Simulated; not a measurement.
Records of electronic-structure calculations.

**A hypothetical structure for BiC6**

The structure is cubic, space group Pm-3m (No. 221). The conventional cell has a = 3.963 Å, b = 3.963 Å, c = 3.963 Å, α = 90.00°, β = 90.00°, γ = 90.00°. Nearest to Bi lie 24 C at 2.88 Å. Nearest to C lie 6 C at 1.36 to 2.60 Å and 4 Bi at 2.88 Å. Farther neighbours are not listed.

```
Bi C
1.0
     3.96326    0.00000    0.00000
     0.00000    3.96326    0.00000
     0.00000    0.00000    3.96326
Bi C
1 6
Direct
  0.00000 0.00000 0.00000
  0.50000 0.50000 0.82793
  0.50000 0.50000 0.17207
  0.50000 0.82793 0.50000
  0.82793 0.50000 0.50000
  0.50000 0.17207 0.50000
  0.17207 0.50000 0.50000
```

| Property | Result |
| --- | --- |
| method | DFT, PBEsol, plane-wave PAW, files of the set soft_1, scalar-relativistic, no spin, cell and ions relaxed at zero pressure; PAW set soft_1 |
| program | unnamed code |
| settings | cutoff 420 eV, 6×6×6 k-mesh, Fermi-Dirac occupations, smearing width 0.05 eV, PAW set soft 1 |
| cost | 1 run, 6.1 s in all on 4 threads of Arm Neoverse V2, shared host (the runs of this entry) |
| notes | Spin-orbit coupling is left out, which can matter for elements this heavy. |
| space group, relaxed | Pm-3m |
| conventional cell | a = 3.963, b = 3.963, c = 3.963 Å; α = 90.0°, β = 90.0°, γ = 90.0° |
| volume per atom | 8.89 Å³ (guess 13.00) |

BiC6 relaxes to Pm-3m with a = 3.963, b = 3.963 and c = 3.963 Å. The guessed volume was 46 % too large.

[Logs are printed without paths, hosts, clocks, repeated set-up lines and the standing remarks that a program may print on its own settings, such as how far it seeks lower states.]

[Hosts, paths, dates, database ids (printed as entryN), source tags and the programs' standing remarks are cut or masked in the printed files.]
